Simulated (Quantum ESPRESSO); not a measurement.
# Energy and gap at +3 % biaxial strain: honeycomb GeS, 1 layer

How the rows were computed: Quantum ESPRESSO 7.5 driven by ASE, PBE, GBRV ultrasoft, ESM (bc1); atomic heights clamped; cell area 10.552 Å² at zero strain.

```tsv
strain (%)	energy (meV a cell)	gap on the mesh (eV)
−3	36.37	2.575
−1.5	8.51	2.544
0	0.00	2.517
+1.5	8.63	2.481
```

To predict: What are energy and gap at +3 %, and how stiff is the sheet?

**Worked estimate.** About zero, E'' = (8.51 + 8.63 − 2 × 0.00)/1.5² = 7.62 meV per %² and E' = (8.63 − 8.51)/3 = 0.04 meV per %. With E = A K ε², where K = (C11 + C22)/2 + C12 (C11 + C12 for a hexagonal sheet), K = 7.62 × 10/(2 × 10.552) × 16.02 = 58 N/m. The parabola gives E(+3 %) = 0.00 + 3 × (0.04) + 4.5 × 7.62 = 34.4 meV. Continuing the last slope, the gap is 2 × 2.481 − 2.517 = 2.445 eV.

What the calculation gave: E = 32.5 meV and the gap 2.432 eV. The parabola misses by +1.9 meV, too high, since bonds soften under tension. The gap's line misses by +0.013 eV.

**Limits.** Clamped heights stiffen sheets with several planes. Semilocal gap, no spin-orbit coupling.

Run time: 2.4 min on 2 MPI ranks of Arm Neoverse V2, shared host (Quantum ESPRESSO, whole script of 5 runs, PBE, GeS, k-mesh 12×12×1, cutoff 40 Ry).

[Logs are printed without paths, hosts, clocks, repeated set-up lines and the standing remarks that a program may print on its own settings, such as how far it seeks lower states.]
